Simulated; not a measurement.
# 2H-VSe2 monolayer in a perpendicular field, part 2 of 3

Wanted: the out-of-plane response of the 2H-VSe2 monolayer. A positive field points along +c.

Plane-wave DFT, PBE-D3(BJ), built-in PAW.

So far. Step 2 (Relaxation): The lattice constant a goes from 3.330 to 3.294 Å.

### Step 3. Atoms held, field 0

A sawtooth potential applies the field, turning back in the middle of the vacuum. With the dipole correction the typed value is the field outside the slab. The induced dipole is small, so the SCF threshold is tight.

The cell differs from the one that the last finished run ended in (c 37.992 → 21.205 Å).

input.yaml

```yaml
crystal:
  lattice:
    - [3.294421248, 0.0, 0.0]
    - [-1.647210624, 2.8530524916, 0.0]
    - [0.0, 0.0, 21.2049009741]
  atoms:
    - { symbol: Se, position: [0.3333333333, 0.6666666667, 0.424430183], spin: -0.05 }
    - { symbol: V, position: [0.0, 0.0, 0.5], spin: 0.88 }
    - { symbol: Se, position: [0.3333333333, 0.6666666667, 0.575569817], spin: -0.05 }
magnetization:
  spin_polarized: true
kpoints:
  mp_grid: { grid: [18, 18, 1] }
  band_path:
    path: [[0, 0, 0], [0.5, 0, 0], [0.33333333, 0.33333333, 0], [0, 0, 0]]
    npoints: 16
hamiltonian:
  xc: pbe
  dispersion: d3bj
scf:
  occupations: { method: fermi_dirac, width: 0.05 }
  convergence: { dr2_threshold: 1.0e-10 }
efield:
  axis: 3
  dipole_correction: true
  ramp_position: 0.97
  ramp_width: 0.06
  amplitude: 0
output:
  dos: { projected: true, e_range: [-6, 5] }
  bader: true
  write_potential: true
  write_density: true
  volumetric_format: npy
  elf: true
```

Launch:

```sh
dft run input.yaml --threads 4 --pin off --max-ram 6144MiB --backend cpu --events-out ev --progress --plain --runs-dir out
```

Numbers of over 12 decimals in the logs are rounded to 6 here.

Output:

```text
[...]
Crystal: 3 atoms, lattice volume = 199.308 Å³
Basis set: ecut = 420 eV, 3983 PW (Γ)
Bands: 28, of which v1, the nominal top of the filled ones, is band 23 counted from 1 (22 counted from 0)
Symmetry: 6 space group operations
k-points: 37 of 324 (time reversal used)
[...]
Starting moments: Σ|m| = 0.98 μB on 3 of 3 sites
[...]
SCF iter   1: F=—  HF=-13852.772952 eV  |F-HF|=—  |Δ(HF+E_count)|=         —  Δρ=1.63e-2 (↑1.63e-2 ↓1.00e-2)  dr2=1.62e0  dr2_m=1.36e-1  M=0.420 μB ∫|m|=0.500 μB  β_m=0.65  ethr=3.10e-3  p=0.000 e·Å  D=6.13e-14 V/Å  ΔV_dip=-0.00 eV  dr2_dipole=4.87e-9  V_vac-E_F(+/−)=6.08/6.08 eV  ⟨swp⟩=9.4  Hψ=10391  notcnv=0
[...]
efield: sawtooth ramp at fractional position 0.9700 (set: `efield.ramp_position`, or a place that a band, a saddle search or an elastic batch's reference lends), width 0.0600; the density the first Hamiltonian is built on has a dipole p = 0.000 e·Å; the dipole correction subtracts the counter field D = 6.13e-14 V/Å, which shifts the + side's vacuum level by -0.00 eV against the − side's; the planar-averaged density in the ramp window peaks in size at 6.3e-6 e/Å³
[...]
SCF iter   2: F=—  HF=-13852.989911 eV  |F-HF|=—  |Δ(HF+E_count)|=   2.17e-1  Δρ=7.52e-3 (↑7.52e-3 ↓5.73e-3)  dr2=3.48e-1  dr2_m=1.30e-2  M=0.468 μB ∫|m|=0.521 μB  β_m=0.41  ethr=3.10e-3  p=0.000 e·Å  D=2.10e-5 V/Å  ΔV_dip=-0.00 eV  dr2_dipole=1.61e-8  V_vac-E_F(+/−)=5.46/5.46 eV  ⟨swp⟩=2.0  Hψ=3321  notcnv=0  defer=71
density mixer auto → msr1: a metal under ldos (density of states about μ 1.13 of a free-electron gas's, 14 screened modes)
SCF iter   3: F=—  HF=-13853.513359 eV  |F-HF|=—  |Δ(HF+E_count)|=   5.23e-1  Δρ=6.30e-3 (↑4.22e-3 ↓6.30e-3)  dr2=4.29e-2  dr2_m=4.04e-2  M=0.685 μB ∫|m|=0.757 μB  β_m=0.61  ethr=7.73e-4  p=0.000 e·Å  D=1.45e-5 V/Å  ΔV_dip=-0.00 eV  dr2_dipole=1.23e-8  V_vac-E_F(+/−)=5.13/5.13 eV  ⟨swp⟩=2.0  Hψ=2878  notcnv=0  defer=71
[...]
SCF iter  15: F=-13853.665891 eV  HF=-13853.665891 eV  |F-HF|=7.28e-12  |Δ(HF+E_count)|=  2.16e-10  Δρ=2.93e-8 (↑2.93e-8 ↓1.95e-8)  dr2=4.41e-12  dr2_m=4.97e-13  M=0.980 μB ∫|m|=1.248 μB  ethr=1.00e-12  p=0.000 e·Å  D=1.74e-7 V/Å  ΔV_dip=-0.00 eV  dr2_dipole=6.85e-14  V_vac-E_F(+/−)=5.41/5.41 eV  ⟨swp⟩=7.3  Hψ=6989  notcnv=0
SCF 1 converged in 15 iterations: F = -13853.665891 eV  dr2 = 4.41e-12
[...]
NSCF: frozen V_eff on 49 k-points
efield: sawtooth ramp at fractional position 0.9700 (kept from the solve that this one continues, or follows in the run), width 0.0600; the density the first Hamiltonian is built on has a dipole p = 0.000 e·Å; the dipole correction subtracts the counter field D = 1.74e-7 V/Å, which shifts the + side's vacuum level by -0.00 eV against the − side's; the planar-averaged density in the ramp window peaks in size at 5.6e-6 e/Å³
SCF converged after 15 iterations
Magnetization: 0.9801 μB (22.9901 up, 22.0099 down)
Absolute magnetization: 1.2424 μB (∫|ρ↑−ρ↓|, with the PAW one-centre terms)
[...]
Per-site moments (μB) at R_I (Å): [(-0.044990, 1.025922), (0.879935, 1.025922), (-0.044990, 1.025922)]
Free energy (F): -13853.665891 eV
[...]
Internal energy: -13853.662389 eV  (E = F + TS)
E sigma→0 (E₀):  -13853.664140 eV
Entropy (-TS):   -0.003502 eV (-1.167 meV/atom)
Fermi energy:    -0.638078 eV
Dipole field:    D = -0.000000 V/Å  (p = -0.000000 e·Å, saw-weighted, corrected)
Work function:   Φ+ = 5.4095 eV   Φ− = 5.4094 eV
Levels:          The Fermi level and band energies are counted from a zero that moves with the ramp; work functions are not
[...]
--- Band table (eV; the first three rows and the last of 74) ---
  k-point 0 ↑: bands = [... 19 lower, -2.2471, -1.3728, -1.3728, -0.7921, 2.1089, 2.1089, 2.1805, 2.1805, ... 1 higher]
  k-point 1 ↑: bands = [... 19 lower, -2.3021, -1.4293, -1.3680, -0.8039, 1.9359, 1.9638, 2.1056, 2.1403, ... 1 higher]
  k-point 2 ↑: bands = [... 19 lower, -2.2337, -1.5835, -1.3986, -0.8495, 1.5130, 1.5815, 1.9020, 2.2219, ... 1 higher]
  k-point 36 ↓: bands = [... 19 lower, -3.6907, -3.6659, -1.9601, 0.2144, 1.2843, 1.7992, 2.0990, 3.0383, ... 1 higher]
--- Bader charges: 3 sites ---
  site symbol  charge [e]  shift [e]    m [muB]
     0     Se     -0.6280     0.0006    -0.0059
     1      V      1.2561     0.0013     0.9919
     2     Se     -0.6280     0.0006    -0.0059
  estimated error of the sums over rays = 7.7e-4 e
```

It took 19 s on 4 threads of Intel Xeon Platinum 8488C (Sapphire Rapids), shared host; peak memory 0.85 GiB; 73 s of CPU time.

Reading the cycles: dr2 is the Hartree energy of the density residual (eV), the measure of convergence; HF is the Harris–Foulkes estimate of the energy, which meets the free energy F at convergence.

Numbers from this step:

```yaml
energy_at_zero_smearing: -13853.6641 eV
total_moment: 0.9801 μB
site_moments: -0.04499, 0.8799, -0.04499 μB
dipole_along_the_normal: -1.97e-7 e·Å
gap_along_the_path: 0.1176 eV
ionisation_energy_upper_face: 5.448 eV
electron_affinity_upper_face: 5.331 eV
gap_the_smaller_of_path_and_mesh: 0.1176 eV
```

Running mean over a fixed 2.5 Å (it still follows the layers) of the planar mean; the ramp of the sawtooth is left out. The electron's electrostatic potential energy less the Fermi level by z:

```csv
z (Å),electron's electrostatic potential energy less the Fermi level (eV)
2.95,5.41
3.39,5.41
3.83,5.41
4.12,5.41
4.56,5.41
5.01,5.41
5.45,5.40
5.89,5.38
6.18,5.34
6.63,5.16
7.07,4.44
7.51,2.92
7.95,1.18
8.39,-0.619
8.69,-1.82
9.13,-3.85
9.57,-5.61
10.01,-6.31
10.46,-6.41
10.75,-6.41
11.19,-6.31
11.63,-5.61
12.07,-3.85
12.52,-1.82
12.81,-0.619
13.25,1.18
13.69,2.92
14.14,4.44
14.58,5.16
15.02,5.34
15.31,5.38
15.76,5.40
16.20,5.41
16.64,5.41
17.08,5.41
17.38,5.41
17.82,5.41
18.26,5.41
```

The density of states has structure finer than the step of the table below, so its rows give means over 0.25 eV, whole bins alone (the curve runs from -6 to 2.05 eV). Peaks (eV: height): total -3.410: 4.92, -3.220: 5.01, -1.400: 6.76, -1.260: 9.61, -0.730: 4.96, 1.250: 8.34, 2.020: 7.43; up -4.350: 2.80, -3.410: 3.21, -1.400: 5.83, -0.730: 3.78, -0.540: 2.91, 1.030: 3.20, 1.250: 8.34; down -4.240: 2.45, -3.220: 4.07, -1.920: 1.78, -1.260: 7.19, 0.400: 3.49, 2.020: 6.07.

Table of density of states by energy, zero at the Fermi level of the run, which the smearing sets inside the gap; means over each step; values in states/eV a cell:

| energy (eV) | total | up | down |
| --- | --- | --- | --- |
| -5.75 | 0 | 0 | 0 |
| -5.50 | 0.398 | 0.315 | 0.0826 |
| -5.25 | 0.956 | 0.524 | 0.432 |
| -5.00 | 1.38 | 0.826 | 0.556 |
| -4.75 | 1.95 | 1.03 | 0.921 |
| -4.50 | 2.63 | 1.36 | 1.27 |
| -4.25 | 3.23 | 1.36 | 1.88 |
| -4.00 | 1.23 | 0.549 | 0.678 |
| -3.75 | 1.82 | 1.17 | 0.645 |
| -3.50 | 3.63 | 2.26 | 1.37 |
| -3.25 | 2.47 | 0.561 | 1.91 |
| -3.00 | 1.55 | 0.816 | 0.732 |
| -2.75 | 1.79 | 0.949 | 0.841 |
| -2.50 | 2.06 | 1.13 | 0.920 |
| -2.25 | 2.48 | 1.39 | 1.09 |
| -2.00 | 2.76 | 1.34 | 1.43 |
| -1.75 | 2.31 | 1.09 | 1.22 |
| -1.50 | 3.30 | 2.45 | 0.855 |
| -1.25 | 5.28 | 2.39 | 2.90 |
| -1.00 | 3.81 | 1.39 | 2.42 |
| -0.75 | 2.78 | 1.43 | 1.35 |
| -0.50 | 2.41 | 1.99 | 0.421 |
| -0.25 | 1.40 | 1.40 | 0 |
| 0.00 | 0.231 | 0.125 | 0.106 |
| 0.25 | 1.27 | 0 | 1.27 |
| 0.50 | 1.71 | 0 | 1.71 |
| 0.75 | 1.23 | 0.260 | 0.969 |
| 1.00 | 1.36 | 1.33 | 0.0303 |
| 1.25 | 3.26 | 3.26 | 0 |
| 1.50 | 1.42 | 1.42 | 0 |
| 1.75 | 1.06 | 1.06 | 0 |

Projected DOS per atom over height of the atomic layer and energy from the Fermi level. Layers: Se V Se from below.

Ten even steps from '0' (0.00 states/eV) to '9' (2.27 states/eV), each cell a mean:
```
191
030
191
040
050
010
050
252
646
666
333
343
323
212
424
424
212
535
313
212
000
000
```
Columns: height of the atomic layer (Å) from 9 to 12.2; rows upwards: energy from the Fermi level (eV) from -5.96 to 2.05.

Projected DOS per atom, spin up over height of the atomic layer and energy from the Fermi level. Layers: Se V Se from below.

Ten even steps from '0' (0.00 states/eV) to '9' (2.05 states/eV), each cell a mean:
```
131
141
191
010
000
000
050
141
222
343
121
121
111
111
111
323
101
212
111
101
000
000
```
Columns: height of the atomic layer (Å) from 9 to 12.2; rows upwards: energy from the Fermi level (eV) from -5.96 to 2.05.

Projected DOS per atom, spin down over height of the atomic layer and energy from the Fermi level. Layers: Se V Se from below.

Ten even steps from '0' (0.00 states/eV) to '9' (1.50 states/eV), each cell a mean:
```
090
000
000
030
090
020
000
212
545
434
222
222
212
202
424
212
202
424
212
101
000
000
```
Columns: height of the atomic layer (Å) from 9 to 12.2; rows upwards: energy from the Fermi level (eV) from -5.96 to 2.05.

Deep bands are left out, so band numbers here count from the lowest band kept and differ from the log's. Electronic bands along the path, in eV, zero at the Fermi level of the run, which the smearing sets inside the gap; # counts the bands kept:

```
  point  up #5  up #6  up #7  up #8  down #4  down #5  down #6  down #7
      Γ  -0.73  -0.73  -0.15   2.75    -1.14    -0.41    -0.41     0.87
halfway  -1.23  -1.17  -0.57   1.37    -1.28    -1.16    -0.84     0.39
      M  -1.40  -0.74  -0.68   1.01    -1.91    -1.27    -0.63     0.10
halfway  -2.35  -1.41  -0.25   0.94    -2.47    -2.22    -1.27     0.59
      K  -3.06  -1.49  -0.04   0.71    -3.05    -3.03    -1.32     0.85
halfway  -1.60  -0.88  -0.53   1.26    -2.05    -1.32    -0.84     0.41
      Γ  -0.73  -0.73  -0.15   2.75    -1.14    -0.41    -0.41     0.87
```

Spin density in the ca plane at fractional y = 0.667, with atoms of Se within 0.2 Å of it.

Ten even steps from '0' (-0.018 e/Å³) to '9' (0.085 e/Å³), each cell a mean:
```
11111111111111111111122597321111111111111111
11111111111111111111122598321111111111111111
11111111111111111111112476311111111111111111
11111111111111111110001343210011111111111111
11111111111111111111000122100111111111111111
11111111111111111222300111002322211111111111
11111111111111111222200111001212111111111111
11111111111111111110001232100011111111111111
11111111111111111111012355210011111111111111
```
Columns run along c (16.0 Å, from fractional 0.08 to 0.84 of the cell), rows up along a (3.3 Å). Atoms in or near the plane, at fractional coordinates: Se at (0.42, 0.33), Se at (0.58, 0.33).

Electrostatic potential energy in the ca plane at fractional y = 0.667, with atoms of Se within 0.2 Å of it. With pseudopotentials it is smooth inside the atoms' cores, unlike the true potential.

Ten even steps from '0' (-19 eV) to '9' (5 eV), each cell a mean:
```
99999999999999999998887534678889999999999999
99999999999999999998887423678899999999999999
99999999999999999987677655676678999999999999
99999999999999999841025777631026899999999999
99999999999999999601201687501202899999999999
99999999999999998404520687304521799999999999
99999999999999998503410687303411799999999999
99999999999999999720003777610004899999999999
99999999999999999874356656664468999999999999
```
Columns run along c (16.0 Å, from fractional 0.08 to 0.84 of the cell; values clipped at the 3rd and 97th percentile), rows up along a (3.3 Å). Atoms in or near the plane, at fractional coordinates: Se at (0.42, 0.33), Se at (0.58, 0.33).

Valence density in the ca plane at fractional y = 0.667, with atoms of Se within 0.2 Å of it. It is the smooth field of the valence electrons, not physical close to the nuclei.

Ten steps, logarithmic in the rise over the least value, from '0' (0 e/Å³) to '9' (30 e/Å³), each cell a mean:
```
00000000000000000000111111111100000000000000
00000000000000000000011111111000000000000000
00000000000000000011111111111110000000000000
00000000000000000123322111123321000000000000
00000000000000000136752111236752100000000000
00000000000000000258973111259973100000000000
00000000000000000248963111248863100000000000
00000000000000000124532111124432000000000000
00000000000000000011221111112211000000000000
```
Columns run along c (16.0 Å, from fractional 0.08 to 0.84 of the cell), rows up along a (3.3 Å). Atoms in or near the plane, at fractional coordinates: Se at (0.42, 0.33), Se at (0.58, 0.33).

The gap is 0.12 eV, with the valence edge 5.45 eV and the conduction edge 5.33 eV under the upper vacuum level.

### Step 4. Single point, field 0.1 V/Å

Edit input.yaml of step 3 so:

```diff
@@ -27,6 +27,4 @@
   ramp_width: 0.06
-  amplitude: 0
+  amplitude: 0.1
 output:
-  dos: { projected: true, e_range: [-6, 5] }
-  bader: true
   write_potential: true
@@ -34,2 +32 @@
   volumetric_format: npy
-  elf: true
```

Output:

```text
[...]
Crystal: 3 atoms, lattice volume = 199.308 Å³
Basis set: ecut = 420 eV, 3983 PW (Γ)
Bands: 28, of which v1, the nominal top of the filled ones, is band 23 counted from 1 (22 counted from 0)
Symmetry: 6 space group operations
k-points: 37 of 324 (time reversal used)
[...]
Starting moments: Σ|m| = 0.98 μB on 3 of 3 sites
[...]
k-point 1 ↑: bands = [... 19 lower, -2.3026, -1.4298, -1.3685, -0.8043, 1.9344, 1.9642, 2.1045, 2.1404, ... 1 higher]
  k-point 2 ↑: bands = [... 19 lower, -2.2342, -1.5839, -1.3991, -0.8499, 1.5119, 1.5816, 1.9015, 2.2215, ... 1 higher]
  k-point 36 ↓: bands = [... 19 lower, -3.6913, -3.6663, -1.9605, 0.2140, 1.2838, 1.7987, 2.0985, 3.0378, ... 1 higher]
[key lines of the parts left out:]
SCF converged after 16 iterations
Magnetization: 0.9801 μB (22.9901 up, 22.0099 down)
Free energy (F): -13853.667328 eV
Fermi energy:    -0.638517 eV
Dipole field:    D = 0.026086 V/Å  (p = 0.028732 e·Å, saw-weighted, corrected)
```

It took 13 s on 4 threads; peak memory 0.86 GiB.

The dipole is 0.0287 e·Å, and the gap 0.118 eV.

### Step 5. Single point, field -0.1 V/Å

Edit input.yaml of step 4 so:

```diff
@@ -27,3 +27,3 @@
   ramp_width: 0.06
-  amplitude: 0.1
+  amplitude: -0.1
 output:
```

Output:

```text
[...]
Crystal: 3 atoms, lattice volume = 199.308 Å³
Basis set: ecut = 420 eV, 3983 PW (Γ)
Bands: 28, of which v1, the nominal top of the filled ones, is band 23 counted from 1 (22 counted from 0)
Symmetry: 6 space group operations
k-points: 37 of 324 (time reversal used)
[...]
Starting moments: Σ|m| = 0.98 μB on 3 of 3 sites
[...]
k-point 1 ↑: bands = [... 19 lower, -2.3026, -1.4298, -1.3685, -0.8043, 1.9344, 1.9642, 2.1045, 2.1404, ... 1 higher]
  k-point 2 ↑: bands = [... 19 lower, -2.2342, -1.5839, -1.3991, -0.8499, 1.5119, 1.5816, 1.9015, 2.2215, ... 1 higher]
  k-point 36 ↓: bands = [... 19 lower, -3.6913, -3.6663, -1.9605, 0.2140, 1.2838, 1.7987, 2.0985, 3.0378, ... 1 higher]
[key lines of the parts left out:]
SCF converged after 16 iterations
Magnetization: 0.9801 μB (22.9901 up, 22.0099 down)
Free energy (F): -13853.667328 eV
Fermi energy:    -0.638517 eV
Dipole field:    D = -0.026086 V/Å  (p = -0.028732 e·Å, saw-weighted, corrected)
```

Elapsed: 13 s, on 4 threads; peak memory 0.85 GiB.

The dipole is -0.0287 e·Å, and the gap 0.118 eV.

### Step 6. Single point, field 0.5 V/Å

Edit input.yaml of step 5 so:

```diff
@@ -27,3 +27,3 @@
   ramp_width: 0.06
-  amplitude: -0.1
+  amplitude: 0.5
 output:
```

Output:

```text
[...]
Crystal: 3 atoms, lattice volume = 199.308 Å³
Basis set: ecut = 420 eV, 3983 PW (Γ)
Bands: 28, of which v1, the nominal top of the filled ones, is band 23 counted from 1 (22 counted from 0)
Symmetry: 6 space group operations
k-points: 37 of 324 (time reversal used)
[...]
Starting moments: Σ|m| = 0.98 μB on 3 of 3 sites
[...]
k-point 1 ↑: bands = [... 19 lower, -2.3163, -1.4410, -1.3805, -0.8137, 1.9068, 1.9665, 2.0830, 2.1396, ... 1 higher]
  k-point 2 ↑: bands = [... 19 lower, -2.2455, -1.5951, -1.4125, -0.8587, 1.4868, 1.5804, 1.8890, 2.2117, ... 1 higher]
  k-point 36 ↓: bands = [... 19 lower, -3.7038, -3.6763, -1.9701, 0.2026, 1.2723, 1.7872, 2.0868, 3.0265, ... 1 higher]
[key lines of the parts left out:]
SCF converged after 15 iterations
Magnetization: 0.9801 μB (22.9900 up, 22.0100 down)
Free energy (F): -13853.701827 eV
Fermi energy:    -0.649305 eV
Dipole field:    D = 0.130590 V/Å  (p = 0.143838 e·Å, saw-weighted, corrected)
```

Run time: 13 s. Hardware: 4 threads; peak memory 0.86 GiB.

The dipole is 0.144 e·Å, and the gap 0.118 eV.

### Step 7. Single point, field -0.3 V/Å

Edit input.yaml of step 6 so:

```diff
@@ -27,4 +27,6 @@
   ramp_width: 0.06
-  amplitude: 0.5
+  amplitude: -0.3
 output:
+  dos: { projected: true, e_range: [-6, 5] }
+  bader: true
   write_potential: true
@@ -32 +34,2 @@
   volumetric_format: npy
+  elf: true
```

Output:

```text
[...]
Crystal: 3 atoms, lattice volume = 199.308 Å³
Basis set: ecut = 420 eV, 3983 PW (Γ)
Bands: 28, of which v1, the nominal top of the filled ones, is band 23 counted from 1 (22 counted from 0)
Symmetry: 6 space group operations
k-points: 37 of 324 (time reversal used)
[...]
Starting moments: Σ|m| = 0.98 μB on 3 of 3 sites
[...]
k-point 36 ↓: bands = [... 19 lower, -3.6954, -3.6696, -1.9636, 0.2102, 1.2800, 1.7949, 2.0947, 3.0341, ... 1 higher]
--- Bader charges: 3 sites ---
  site symbol  charge [e]  shift [e]    m [muB]
     0     Se     -0.6138     0.0006    -0.0046
     1      V      1.2561     0.0013     0.9917
     2     Se     -0.6423     0.0007    -0.0070
  estimated error of the sums over rays = 7.4e-4 e
[key lines of the parts left out:]
SCF converged after 15 iterations
Magnetization: 0.9801 μB (22.9901 up, 22.0099 down)
Free energy (F): -13853.678823 eV
Fermi energy:    -0.642063 eV
Dipole field:    D = -0.078286 V/Å  (p = -0.086228 e·Å, saw-weighted, corrected)
```

It took 19 s on 4 threads; peak memory 0.85 GiB; 74 s of CPU time.

The dipole is -0.0862 e·Å, and the gap 0.118 eV.

### Step 8. Response, atoms held

This step: plane-wave DFT, PBE-D3(BJ), built-in PAW; response to a field along the normal, atoms held.

The dipoles give the slope, and the difference of two potentials shows where the field is screened.

Numbers from this step:

| Property | Result |
| --- | --- |
| equivalent conductor thickness p/(ε₀AE) | 5.531 Å |
| distance between the outer atoms | 3.205 Å |

Dipole of the cell against applied field:

| applied field (V/Å) | dipole of the cell (e·Å) |
| --- | --- |
| -0.300 | -0.0862 |
| -0.100 | -0.0287 |
| 0.000 | -2.0e-7 |
| 0.100 | 0.0287 |
| 0.500 | 0.144 |

The total moment stays at 0.980 μB for applied field from -0.3 to 0.5 V/Å.

Local field over the applied field, running mean. From the potentials at -0.1 and 0.1 V/Å; running mean over 2.5 Å. The local field over applied field by z:

```csv
z (Å),local field over applied field
4.5,0.998
5.0,0.995
5.5,0.985
6.0,0.960
6.5,0.899
7.0,0.780
7.5,0.615
8.0,0.438
8.5,0.263
9.0,0.127
9.5,0.0610
10.0,0.0369
10.5,0.0216
11.0,0.0291
11.5,0.0491
12.0,0.0917
12.5,0.200
13.0,0.365
13.5,0.543
14.0,0.716
14.5,0.857
15.0,0.941
15.5,0.978
16.0,0.992
16.5,0.997
17.0,0.999
```

Electrons, planar mean, per unit field. Induced electron density against z:

```csv
z (Å),induced electron density (e/Å³ per V/Å)
4.12,2.8e-6
4.56,7.8e-6
5.01,2.2e-5
5.45,5.8e-5
5.89,1.5e-4
6.33,3.7e-4
6.77,8.6e-4
7.22,0.00183
7.66,0.00322
8.10,0.00346
8.54,0.00134
8.98,6.9e-4
9.42,8.3e-4
9.87,-5.9e-4
10.31,-7.6e-4
10.90,7.6e-4
11.34,5.9e-4
11.78,-8.3e-4
12.22,-6.9e-4
12.66,-0.00134
13.11,-0.00346
13.55,-0.00322
13.99,-0.00183
14.43,-8.6e-4
14.87,-3.7e-4
15.31,-1.5e-4
15.76,-5.8e-5
16.20,-2.2e-5
16.64,-7.8e-6
17.08,-2.8e-6
```

By hand: between -0.1 and 0.1 V/Å the dipole changes by 0.05746 e·Å, a slope of 0.2873 e·Å²/V. A perfect conductor of thickness t has p = ε₀AEt, so t = 180.95 × 0.2873 / 9.399 = 5.53 Å (e/ε₀ = 180.95 V·Å, A in Å²).

The induced dipole is that of a conductor 5.53 Å thick.

(Part 2 of 3 ends here.)

[Logs are printed without paths, hosts, clocks, repeated set-up lines and the standing remarks that a program may print on its own settings, such as how far it seeks lower states.]

[Hosts, paths, dates, database ids (printed as entryN), source tags and the programs' standing remarks are cut or masked in the printed files.]

[Maps of the electrostatic potential energy from the program leave out the sawtooth potential of an applied field or a dipole correction, so their vacuum need not be flat; planar profiles and work functions include it.]

[The density of states shown here was stored with 400 of the rows of the run's finer table, so its peaks can read low, often by over a quarter, or be missed, and its means over a window can be off by a tenth or more.]
